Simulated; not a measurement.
## I(V) of Ag(111) / 5.25 Å vacuum / Ag(111)

How far does the current of Ag(111) / 5.25 Å vacuum / Ag(111) stay linear?

Calculated with an electronic-structure code; plane-wave DFT, PBE, PAW files; density and current solved under bias between two reservoirs (Landauer), atoms on ideal sites; PAW set soft_1.

## 1. Starting point

The cell holds 22 atoms: 22 Ag. Its edges and angles: a = 2.889 Å, b = 2.889 Å, c = 66.433 Å, α = 90.0°, β = 90.0°, γ = 120.0°. It derives from Ag. Regions: left lead, 11 atoms (11 Ag); right lead, 11 atoms (11 Ag). Vacuum lies along c.

## 2. Current against voltage

The density is solved on a 8×8 mesh with one point along the slab's normal, since vacuum closes the cell; the transmission takes a finer 16×16 mesh, because tunnelling weighs small parts of the zone. The current is taken at 300 K, and the energy step of 0.036 eV resolves that Fermi function; the density is filled with the wider smearing of 0.1 eV, which the coarser mesh needs. The outer part of each lead acts as a reservoir.

File input.yaml:

```yaml
crystal:
  lattice:
    - [2.8893797293, 0.0, 0.0]
    - [-1.4446898646, 2.5022762467, 0.0]
    - [0.0, 0.0, 66.4333733993]
  atoms:
    - { symbol: Ag, position: [0.0, 0.0, 0.1053687272] }
    - { symbol: Ag, position: [0.3333333333, 0.6666666667, 0.1408805272] }
    - { symbol: Ag, position: [0.6666666667, 0.3333333333, 0.1763923272] }
    - { symbol: Ag, position: [0.0, 0.0, 0.2119041272] }
    - { symbol: Ag, position: [0.3333333333, 0.6666666667, 0.2474159272] }
    - { symbol: Ag, position: [0.6666666667, 0.3333333333, 0.2829277273] }
    - { symbol: Ag, position: [0.0, 0.0, 0.3184395273] }
    - { symbol: Ag, position: [0.3333333333, 0.6666666667, 0.3539513273] }
    - { symbol: Ag, position: [0.6666666667, 0.3333333333, 0.3894631273] }
    - { symbol: Ag, position: [0.0, 0.0, 0.4249749273] }
    - { symbol: Ag, position: [0.3333333333, 0.6666666667, 0.4604867273] }
    - { symbol: Ag, position: [0.0, 0.0, 0.5395132727] }
    - { symbol: Ag, position: [0.3333333333, 0.6666666667, 0.5750250727] }
    - { symbol: Ag, position: [0.6666666667, 0.3333333333, 0.6105368727] }
    - { symbol: Ag, position: [0.0, 0.0, 0.6460486727] }
    - { symbol: Ag, position: [0.3333333333, 0.6666666667, 0.6815604727] }
    - { symbol: Ag, position: [0.6666666667, 0.3333333333, 0.7170722727] }
    - { symbol: Ag, position: [0.0, 0.0, 0.7525840728] }
    - { symbol: Ag, position: [0.3333333333, 0.6666666667, 0.7880958728] }
    - { symbol: Ag, position: [0.6666666667, 0.3333333333, 0.8236076728] }
    - { symbol: Ag, position: [0.0, 0.0, 0.8591194728] }
    - { symbol: Ag, position: [0.3333333333, 0.6666666667, 0.8946312728] }
kpoints:
  mp_grid: { grid: [8, 8, 1] }
hamiltonian:
  xc: pbe
  pseudopotentials: { kind: paw, paw: { folder: soft_1 } }
scf:
  occupations: { method: fermi_dirac, width: 0.1 }
  max_iter: 80
output:
  current_voltage:
    leads: [[4, 5], [15, 16]]
    bias: [0.3, 0.6, 1.0, 1.5, 2.0]
    kmesh: [16, 16]
    de: 0.036
    electrode_ends: [10, 11]
  write_potential: true
  write_density: true
  volumetric_format: npy
  elf: true
```

Run with:

```
$ dft run input.yaml --threads 4 --pin off --max-ram 15360MiB --backend cpu --events-out ev --progress --plain --runs-dir out
```

Numbers of over 12 decimals in the logs are rounded to 6 here.

Log:

```text
Engine: dft, aarch64-unknown-linux-gnu
Pseudopotentials: kind: paw
Pseudopotential: Ag, paw, valence charge 19, recommended cutoff 420 eV (normal), soft_1/Ag.paw
Functional definition: PBE
  parameter kappa = 0.804
  parameter beta = 0.066725
  exchange = pbe_x(kappa = kappa, mu = beta*pi^2/3)
  correlation = pbe_c(beta = beta)
Crystal: 22 atoms, lattice volume = 480.315 Å³
Basis set: ecut = 420 eV, 9379 PW (Γ)
Bands: 251, of which v1, the nominal top of the filled ones, is band 209 counted from 1 (208 counted from 0)
Symmetry: 12 space group operations
Space group: P-3m1 (ITA 164), of the structure as read, at distance tolerance 7.8e-5 Å
k-points: 10 of 64
Non-local potential: Ag, projectors of the file, l = 0: 3, l = 1: 2, l = 2: 2, l = 3: 1
PAW form: soft (Blöchl's): semilocal exchange-correlation on the pseudo side does not see the compensation charge
PAW one-centre angular grid: Ag, 590 points (default); XC on 64 Gauss nodes
Initial density: superposition of atomic densities (neutral atoms: chi_scale 0, normalization atom)
Initial wavefunctions: pseudopotential atomic-orbital guess
Functional: x = pbe(κ = 0.804, μ = 0.219515), c = pbe(β = 0.066725)
SCF iter   1: F=—  HF=-166996.902411 eV  |F-HF|=—  |Δ(HF+E_count)|=         —  Δρ=6.05e-2  dr2=2.01e1  ethr=3.10e-3  ⟨swp⟩=5.4  Hψ=8016  notcnv=0  defer=144
preconditioner: auto → LDOS  [metal: Δε(μ)=0.157 eV  Ē_g=10.066 eV  σ=0.100 eV  W_gap=0.34  n_scr=170 (ndim 8)  ℏωp=26.4 eV  f_vac=0.208  D(μ)=7.89/eV (n_scr^D=36)  β→1.0]
SCF iter   2: F=—  HF=-166999.261646 eV  |F-HF|=—  |Δ(HF+E_count)|=    2.36e0  Δρ=8.04e-2  dr2=2.52e1  ethr=3.10e-3  ⟨swp⟩=2.5  Hψ=5164  notcnv=0  defer=260
SCF iter   3: F=—  HF=-166991.761236 eV  |F-HF|=—  |Δ(HF+E_count)|=    7.50e0  Δρ=8.26e-3  dr2=1.78e-1  ethr=3.10e-3  ⟨swp⟩=2.5  Hψ=4714  notcnv=0  defer=266
SCF iter   4: F=—  HF=-166991.775627 eV  |F-HF|=—  |Δ(HF+E_count)|=   1.44e-2  Δρ=1.38e-3  dr2=1.02e-2  ethr=4.25e-5  ⟨swp⟩=2.0  Hψ=4926  notcnv=0  defer=262
SCF iter   5: F=—  HF=-166991.776188 eV  |F-HF|=—  |Δ(HF+E_count)|=   5.62e-4  Δρ=7.42e-4  dr2=2.43e-3  ethr=2.44e-6  ⟨swp⟩=2.3  Hψ=4285  notcnv=0  defer=262
SCF iter   6: F=—  HF=-166991.776203 eV  |F-HF|=—  |Δ(HF+E_count)|=   1.47e-5  Δρ=1.65e-4  dr2=8.81e-5  ethr=5.82e-7  ⟨swp⟩=2.3  Hψ=3847  notcnv=0  defer=262
SCF iter   7: F=—  HF=-166991.776453 eV  |F-HF|=—  |Δ(HF+E_count)|=   2.50e-4  Δρ=5.23e-5  dr2=1.43e-5  ethr=2.11e-8  ⟨swp⟩=2.5  Hψ=4697  notcnv=0  defer=262
SCF iter   8: F=—  HF=-166991.776454 eV  |F-HF|=—  |Δ(HF+E_count)|=   9.71e-7  Δρ=1.31e-5  dr2=6.43e-7  ethr=3.43e-9  ⟨swp⟩=2.1  Hψ=3911  notcnv=0  defer=262
SCF iter   9: F=—  HF=-166991.776455 eV  |F-HF|=—  |Δ(HF+E_count)|=   5.17e-7  Δρ=5.75e-6  dr2=1.81e-7  ethr=2.39e-11  ⟨swp⟩=13.6  Hψ=11481  notcnv=0
SCF iter  10: F=-166991.776455 eV  HF=-166991.776455 eV  |F-HF|=4.07e-9  |Δ(HF+E_count)|=   7.45e-9  Δρ=1.35e-6  dr2=5.26e-9  ethr=2.39e-11  ⟨swp⟩=2.8  Hψ=5179  notcnv=0
SCF 1 converged in 10 iterations: F = -166991.776455 eV  dr2 = 5.26e-9
  greatest PAW one-centre occupation: 1.001 electrons in one spin orbital (limit 2), on the Ag atom at site 16 (counted from 0), in its partial waves of l = 0
bias +0 V, iteration  1: dr2 4.45e-2 eV, mean Fermi level 12.4993 eV
bias +0 V, iteration  2: dr2 2.60e-3 eV, mean Fermi level 12.4942 eV
bias +0 V, iteration  3: dr2 4.05e-4 eV, mean Fermi level 12.4982 eV
bias +0 V, iteration  4: dr2 1.17e-5 eV, mean Fermi level 12.4981 eV
bias +0 V, iteration  5: dr2 1.20e-6 eV, mean Fermi level 12.4986 eV
bias +0 V, iteration  6: dr2 9.15e-8 eV, mean Fermi level 12.4988 eV
bias +0.3 V, iteration  1: dr2 2.85e1 eV, mean Fermi level 12.5088 eV
bias +0.3 V, iteration  2: dr2 3.04e0 eV, mean Fermi level 12.4993 eV
bias +0.3 V, iteration  3: dr2 1.06e-1 eV, mean Fermi level 12.4993 eV
bias +0.3 V, iteration  4: dr2 7.21e-4 eV, mean Fermi level 12.4989 eV
bias +0.3 V, iteration  5: dr2 4.59e-6 eV, mean Fermi level 12.4988 eV
bias +0.3 V, iteration  6: dr2 1.04e-6 eV, mean Fermi level 12.4988 eV
bias +0.3 V, iteration  7: dr2 3.00e-7 eV, mean Fermi level 12.4988 eV
bias +0.3 V, iteration  8: dr2 6.43e-8 eV, mean Fermi level 12.4987 eV
bias +0.6 V, iteration  1: dr2 3.19e-3 eV, mean Fermi level 12.4970 eV
bias +0.6 V, iteration  2: dr2 2.03e-4 eV, mean Fermi level 12.4969 eV
bias +0.6 V, iteration  3: dr2 1.15e-4 eV, mean Fermi level 12.4966 eV
bias +0.6 V, iteration  4: dr2 5.89e-6 eV, mean Fermi level 12.4966 eV
bias +0.6 V, iteration  5: dr2 5.27e-7 eV, mean Fermi level 12.4965 eV
bias +0.6 V, iteration  6: dr2 1.21e-8 eV, mean Fermi level 12.4965 eV
bias +1 V, iteration  1: dr2 3.36e-2 eV, mean Fermi level 12.4899 eV
bias +1 V, iteration  2: dr2 1.86e-3 eV, mean Fermi level 12.4900 eV
bias +1 V, iteration  3: dr2 1.05e-3 eV, mean Fermi level 12.4890 eV
bias +1 V, iteration  4: dr2 1.75e-5 eV, mean Fermi level 12.4890 eV
bias +1 V, iteration  5: dr2 2.92e-6 eV, mean Fermi level 12.4889 eV
bias +1 V, iteration  6: dr2 1.58e-7 eV, mean Fermi level 12.4888 eV
bias +1 V, iteration  7: dr2 3.81e-8 eV, mean Fermi level 12.4888 eV
bias +1.5 V, iteration  1: dr2 1.56e-2 eV, mean Fermi level 12.4840 eV
bias +1.5 V, iteration  2: dr2 1.16e-4 eV, mean Fermi level 12.4842 eV
bias +1.5 V, iteration  3: dr2 1.87e-4 eV, mean Fermi level 12.4841 eV
bias +1.5 V, iteration  4: dr2 4.72e-5 eV, mean Fermi level 12.4843 eV
bias +1.5 V, iteration  5: dr2 3.57e-6 eV, mean Fermi level 12.4843 eV
bias +1.5 V, iteration  6: dr2 8.75e-7 eV, mean Fermi level 12.4843 eV
bias +1.5 V, iteration  7: dr2 2.21e-7 eV, mean Fermi level 12.4844 eV
bias +1.5 V, iteration  8: dr2 9.44e-9 eV, mean Fermi level 12.4844 eV
bias +2 V, iteration  1: dr2 5.96e-2 eV, mean Fermi level 12.4841 eV
bias +2 V, iteration  2: dr2 1.08e-2 eV, mean Fermi level 12.4843 eV
bias +2 V, iteration  3: dr2 2.27e-3 eV, mean Fermi level 12.4840 eV
bias +2 V, iteration  4: dr2 3.10e-3 eV, mean Fermi level 12.4845 eV
bias +2 V, iteration  5: dr2 1.28e-4 eV, mean Fermi level 12.4843 eV
bias +2 V, iteration  6: dr2 1.59e-4 eV, mean Fermi level 12.4843 eV
bias +2 V, iteration  7: dr2 1.28e-5 eV, mean Fermi level 12.4844 eV
bias +2 V, iteration  8: dr2 2.35e-5 eV, mean Fermi level 12.4844 eV
bias +2 V, iteration  9: dr2 2.03e-6 eV, mean Fermi level 12.4844 eV
bias +2 V, iteration 10: dr2 1.09e-7 eV, mean Fermi level 12.4844 eV
bias +2 V, iteration 11: dr2 4.47e-8 eV, mean Fermi level 12.4844 eV
transmission: 87 of 870 steps passed
transmission: 174 of 870 steps passed
[...]
transmission: 870 of 870 steps passed
WARN: The output density's exchange-correlation potential varies sharply where the density is thin. Do not read a vacuum level from v_tot or v_xc, or from such a field of the output density. On a cell that repeats whose density bears no net charge and no dipole along the vacuum's axis use v_es (v_loc + v_h of the components); under efield.dipole_correction with no amplitude use v_es + v_field, which holds any externa [...]
SCF converged after 10 iterations
Free energy (F): -166991.776455 eV
Harris-Foulkes:  -166991.776455 eV  (|F-HF|=4.07e-9)
Internal energy: -166991.524612 eV  (E = F + TS)
E sigma→0 (E₀):  -166991.650533 eV
Entropy (-TS):   -0.251843 eV (-11.447 meV/atom)
Fermi energy:    12.490373 eV
--- Per-component energies (eV) ---
  E_band       = -7156.307659
  E_kinetic    = 10293.252686
  E_local      = -657067.354735  (includes V_loc(G=0)·N_el)
  E_nonlocal   = 698.261112
  E_hartree    = 327177.184754
  E_xc         = -3499.595401
  E_vxc        = -4429.472514  (∫ρ·V_xc dr)
  E_paw        = -87020.116493  (= ΣΔE_a)
  E_vpaw       = -11005.380670  (= ΣTr[D̂ρ^β])
  E_aug_tail   = 0.008223  (compensation charges beyond the density's cutoff)
  E_ewald      = 242426.835242
  E_smearing   = -0.251843  (= −TS)
  E_closure    = -0.000000  (closes the sum)
  Σ components = -166991.776455   (vs F -166991.776455, Δ=0.00e0)
--- Band table (eV; the first three rows and the last of 10) ---
  k-point 0: bands = [... 205 lower, 9.4677, 9.4949, 9.4949, 9.4949, 9.4949, 9.5653, 9.5653, 9.5653, ... 38 higher]
  k-point 1: bands = [... 205 lower, 9.4299, 9.5125, 9.5125, 9.5849, 9.5849, 9.8584, 9.8879, 10.4763, ... 38 higher]
  k-point 2: bands = [... 205 lower, 9.6108, 9.6254, 9.6254, 10.2056, 10.2314, 10.9291, 10.9653, 11.7452, ... 38 higher]
  k-point 9: bands = [... 205 lower, 14.8368, 14.9679, 14.9716, 15.1566, 15.1626, 15.3935, 15.3990, 15.6588, ... 38 higher]
--- Current–voltage curve ---
  leads      : [4, 5] from 7.00 to 30.59 and [15, 16] from 35.84 to 59.43 Å, reservoirs outside 22.01 and 44.42
  electrodes : end at 30.59 and 35.84 Å
  density    : 271 bands, filled at a thermal energy of 1.000e-1 eV; current at 300 K
  bias (V)   current (A)   every other point   every other energy   edges, levels   drop (V)   electrons moved   misfit (meV)   iterations
        +0      0.0000e0            0.0000e0             0.0000e0        0.0000e0     +0.000            0.00e0           44.0   6
      +0.3     9.1577e-7           1.0016e-6            9.1579e-7      2.2614e-12     +0.289           4.04e-3           44.9   8
      +0.6     1.7539e-6           2.0132e-6            1.7540e-6      1.0016e-11     +0.577           8.16e-3           46.3   6
        +1     2.4714e-6           2.6476e-6            2.4714e-6      2.3321e-16     +0.956           1.21e-2           50.2   7
      +1.5     3.3250e-6           3.0670e-6            3.3252e-6      6.4411e-13     +1.446           1.83e-2           52.9   8
        +2     3.8597e-6           3.7869e-6            3.8595e-6      3.7192e-13     +1.941           2.67e-2           52.5   11
  At 0 V the conductance is 3.1047e-6 S, 4.2942e13 S/m².
```

The job ended after 9 min (4 threads of Arm Neoverse V2, shared host; peak memory 4.1 GiB).

The column dr2 measures how far the density is from self-consistency, as an energy; F and HF (Harris–Foulkes) agree once it is small.

Numbers from this step:

| Quantity | Value |
| --- | --- |
| free energy | -166991.7765 eV |
| energy at zero smearing | -166991.6505 eV |
| Fermi energy | 12.49 eV |
| conductance at 0 V | 4.29e13 S/m² |
| conductance at 0 V per cell | 0.04007 G₀ |
| current at 0.3 V | 9.16e-7 A |
| voltage drop at 0.3 V | 0.2892 V |
| current at 0.6 V | 1.75e-6 A |
| voltage drop at 0.6 V | 0.5771 V |
| current at 1 V | 2.47e-6 A |
| voltage drop at 1 V | 0.9558 V |
| current at 1.5 V | 3.33e-6 A |
| voltage drop at 1.5 V | 1.446 V |
| current at 2 V | 3.86e-6 A |
| voltage drop at 2 V | 1.941 V |
| cell area | 7.230 Å² |

Cell area 7.230 Å². Table of current through one cell, I by bias:

| bias (V) | current through one cell, I (μA) |
| --- | --- |
| 0.000 | 0 |
| 0.300 | 0.916 |
| 0.600 | 1.75 |
| 1.000 | 2.47 |
| 1.500 | 3.33 |
| 2.000 | 3.86 |

Curves for up to five of the biases; the window between the two Fermi levels is ±V/2. Transmission per spin, zone mean against energy, zero at the mean Fermi level; read off at these points:

| energy (eV) | 0 V | 0.3 V | 0.6 V | 1.5 V | 2 V |
| --- | --- | --- | --- | --- | --- |
| -1.26 | - | - | - | - | 0.0139 |
| -1.15 | - | - | - | - | 0.0149 |
| -1.04 | - | - | - | 0.0164 | 0.0155 |
| -0.97 | - | - | - | 0.0173 | 0.0150 |
| -0.86 | - | - | - | 0.0186 | 0.0163 |
| -0.76 | - | - | - | 0.0184 | 0.0177 |
| -0.65 | - | - | - | 0.0198 | 0.0192 |
| -0.54 | - | - | 0.0280 | 0.0217 | 0.0209 |
| -0.47 | - | - | 0.0297 | 0.0231 | 0.0214 |
| -0.36 | - | 0.0338 | 0.0310 | 0.0252 | 0.0213 |
| -0.25 | 0.0383 | 0.0367 | 0.0301 | 0.0269 | 0.0226 |
| -0.14 | 0.0422 | 0.0339 | 0.0333 | 0.0256 | 0.0214 |
| -0.11 | 0.0431 | 0.0351 | 0.0345 | 0.0264 | 0.0221 |
| -0.04 | 0.0379 | 0.0377 | 0.0370 | 0.0277 | 0.0235 |
| 0.00 | 0.0393 | 0.0390 | 0.0384 | 0.0281 | 0.0243 |
| 0.04 | 0.0407 | 0.0405 | 0.0398 | 0.0275 | 0.0250 |
| 0.14 | 0.0457 | 0.0454 | 0.0442 | 0.0271 | 0.0276 |
| 0.25 | 0.0517 | 0.0512 | 0.0399 | 0.0298 | 0.0305 |
| 0.36 | - | 0.0544 | 0.0445 | 0.0331 | 0.0334 |
| 0.47 | - | - | 0.0445 | 0.0369 | 0.0254 |
| 0.54 | - | - | 0.0410 | 0.0397 | 0.0272 |
| 0.65 | - | - | - | 0.0431 | 0.0302 |
| 0.76 | - | - | - | 0.0327 | 0.0335 |
| 0.86 | - | - | - | 0.0362 | 0.0299 |
| 0.97 | - | - | - | 0.0402 | 0.0330 |
| 1.04 | - | - | - | 0.0422 | 0.0354 |
| 1.15 | - | - | - | - | 0.0395 |
| 1.26 | - | - | - | - | 0.0448 |

Table of open channels of the leads at 0 V, zone mean by energy, zero at the Fermi level:

| energy (eV) | channels left | channels right |
| --- | --- | --- |
| -0.288 | 0.832 | 0.832 |
| -0.252 | 0.832 | 0.832 |
| -0.216 | 0.832 | 0.832 |
| -0.180 | 0.832 | 0.832 |
| -0.144 | 0.832 | 0.832 |
| -0.108 | 0.832 | 0.832 |
| -0.072 | 0.832 | 0.832 |
| -0.036 | 0.809 | 0.809 |
| 0.000 | 0.809 | 0.809 |
| 0.036 | 0.809 | 0.809 |
| 0.072 | 0.809 | 0.809 |
| 0.108 | 0.809 | 0.809 |
| 0.144 | 0.809 | 0.809 |
| 0.180 | 0.809 | 0.809 |
| 0.216 | 0.809 | 0.809 |
| 0.252 | 0.809 | 0.809 |
| 0.288 | 0.809 | 0.809 |

The Hartree potential energy less that at 0 V, planar mean by z:

| z (Å) | 0.3 V (eV) | 0.6 V (eV) | 1 V (eV) | 1.5 V (eV) | 2 V (eV) |
| --- | --- | --- | --- | --- | --- |
| 0 | -0.00412 | -0.00824 | -0.0133 | -0.0133 | -0.00957 |
| 5 | 0.132 | 0.262 | 0.435 | 0.660 | 0.887 |
| 10 | 0.149 | 0.296 | 0.487 | 0.732 | 0.981 |
| 15 | 0.147 | 0.290 | 0.477 | 0.721 | 0.970 |
| 20 | 0.143 | 0.284 | 0.468 | 0.712 | 0.960 |
| 25 | 0.143 | 0.285 | 0.473 | 0.715 | 0.958 |
| 30 | 0.143 | 0.288 | 0.475 | 0.711 | 0.955 |
| 35 | -0.130 | -0.256 | -0.386 | -0.580 | -0.829 |
| 40 | -0.142 | -0.283 | -0.463 | -0.702 | -0.952 |
| 45 | -0.146 | -0.292 | -0.489 | -0.737 | -0.985 |
| 50 | -0.147 | -0.296 | -0.498 | -0.749 | -0.998 |
| 55 | -0.149 | -0.299 | -0.504 | -0.756 | -1.01 |
| 60 | -0.150 | -0.301 | -0.508 | -0.762 | -1.01 |
| 65 | -0.0439 | -0.0869 | -0.144 | -0.211 | -0.274 |

Valence density in the ca plane at fractional y = 0.667, with atoms of Ag within 0.2 Å of it. It is the smooth field of the valence electrons, not physical close to the nuclei.

Ten steps, logarithmic in the rise over the least value, from '0' (0 e/Å³) to '9' (19 e/Å³), each cell a mean:
```
21134431111111113443112343211111100000000000
21134431111111113443112343211111100000000000
11123321123432112332111232111244210000000000
11111111246764211111111121112577521000000000
10011111258986211111001111114799731000000000
10011111268986211111001111114799741000000000
11111111247874211111111111113677621000000000
11122221123432112222111232111344310000000000
```
Columns run along c (16.0 Å, from fractional 0.73 to 0.97 of the cell), rows up along a (2.9 Å). Atoms in or near the plane, at fractional coordinates: Ag at (0.79, 0.33), Ag at (0.89, 0.33).

Electrostatic potential energy in the ca plane at fractional y = 0.667, with atoms of Ag within 0.2 Å of it. With pseudopotentials it is smooth inside the atoms' cores, unlike the true potential.

Ten even steps from '0' (-14 eV) to '9' (17 eV), each cell a mean:
```
78852258988888985225887323789888899999999999
78852258988888985225887323789888899999999999
88875578874347887557888656888643689999999999
99988888730003788888999888886100168999999999
99999998611510689999999989983034038999999999
99999998601610689999999999983044038999999999
99988888730002788888999888885000058999999999
88875578874247887557898656888532589999999999
```
Columns run along c (16.0 Å, from fractional 0.73 to 0.97 of the cell; values clipped at the 3rd and 97th percentile), rows up along a (2.9 Å). Atoms in or near the plane, at fractional coordinates: Ag at (0.79, 0.33), Ag at (0.89, 0.33).

ELF in the ca plane at fractional y = 0.667, with atoms of Ag within 0.2 Å of it. It is the smooth field of the valence electrons, not physical close to the nuclei.

Ten even steps from '0' (0.00) to '9' (0.78), each cell a mean:
```
22234432222222223443222343222222221100000000
22234432222222223443222344222222221100000000
22223322223332222332222233222233321110000000
22222222235654222222222222223466532110000000
22222222257975222222222222224688642110000000
22222222257975222222222222224699642110000000
22222222246664222222222222223566532110000000
22223322223432222332222232222344321110000000
```
Columns run along c (16.0 Å, from fractional 0.73 to 0.97 of the cell), rows up along a (2.9 Å). Atoms in or near the plane, at fractional coordinates: Ag at (0.79, 0.33), Ag at (0.89, 0.33).

The biased cycles converged, and the potential of a lead differs from one period to the next by at most 53 meV, more than the few hundredths of an eV wanted.

By hand: at 2 V the transmission averages 0.0249 per spin between −V/2 and V/2, so I ≈ G0 T V = 7.748×10⁻⁵ S × 0.0249 × 2 V = 3.9e-6 A, against 3.9e-6 A from the program's sum.

## 3. Slope of the curve

This step: plane-wave DFT, PBE, PAW files; density and current solved under bias between two reservoirs (Landauer), differences of the sweep; PAW set soft_1.

The dI/dV by differences by bias:

| bias (V) | dI/dV by differences (G0 a cell) |
| --- | --- |
| 0.150 | 0.0394 |
| 0.450 | 0.0361 |
| 0.800 | 0.0231 |
| 1.250 | 0.0220 |
| 1.750 | 0.0138 |

(Continued in part 2 of 2.)

[Logs are printed without paths, hosts, clocks, repeated set-up lines and the standing remarks that a program may print on its own settings, such as how far it seeks lower states.]

[Hosts, paths, dates, database ids (printed as entryN), source tags and the programs' standing remarks are cut or masked in the printed files.]
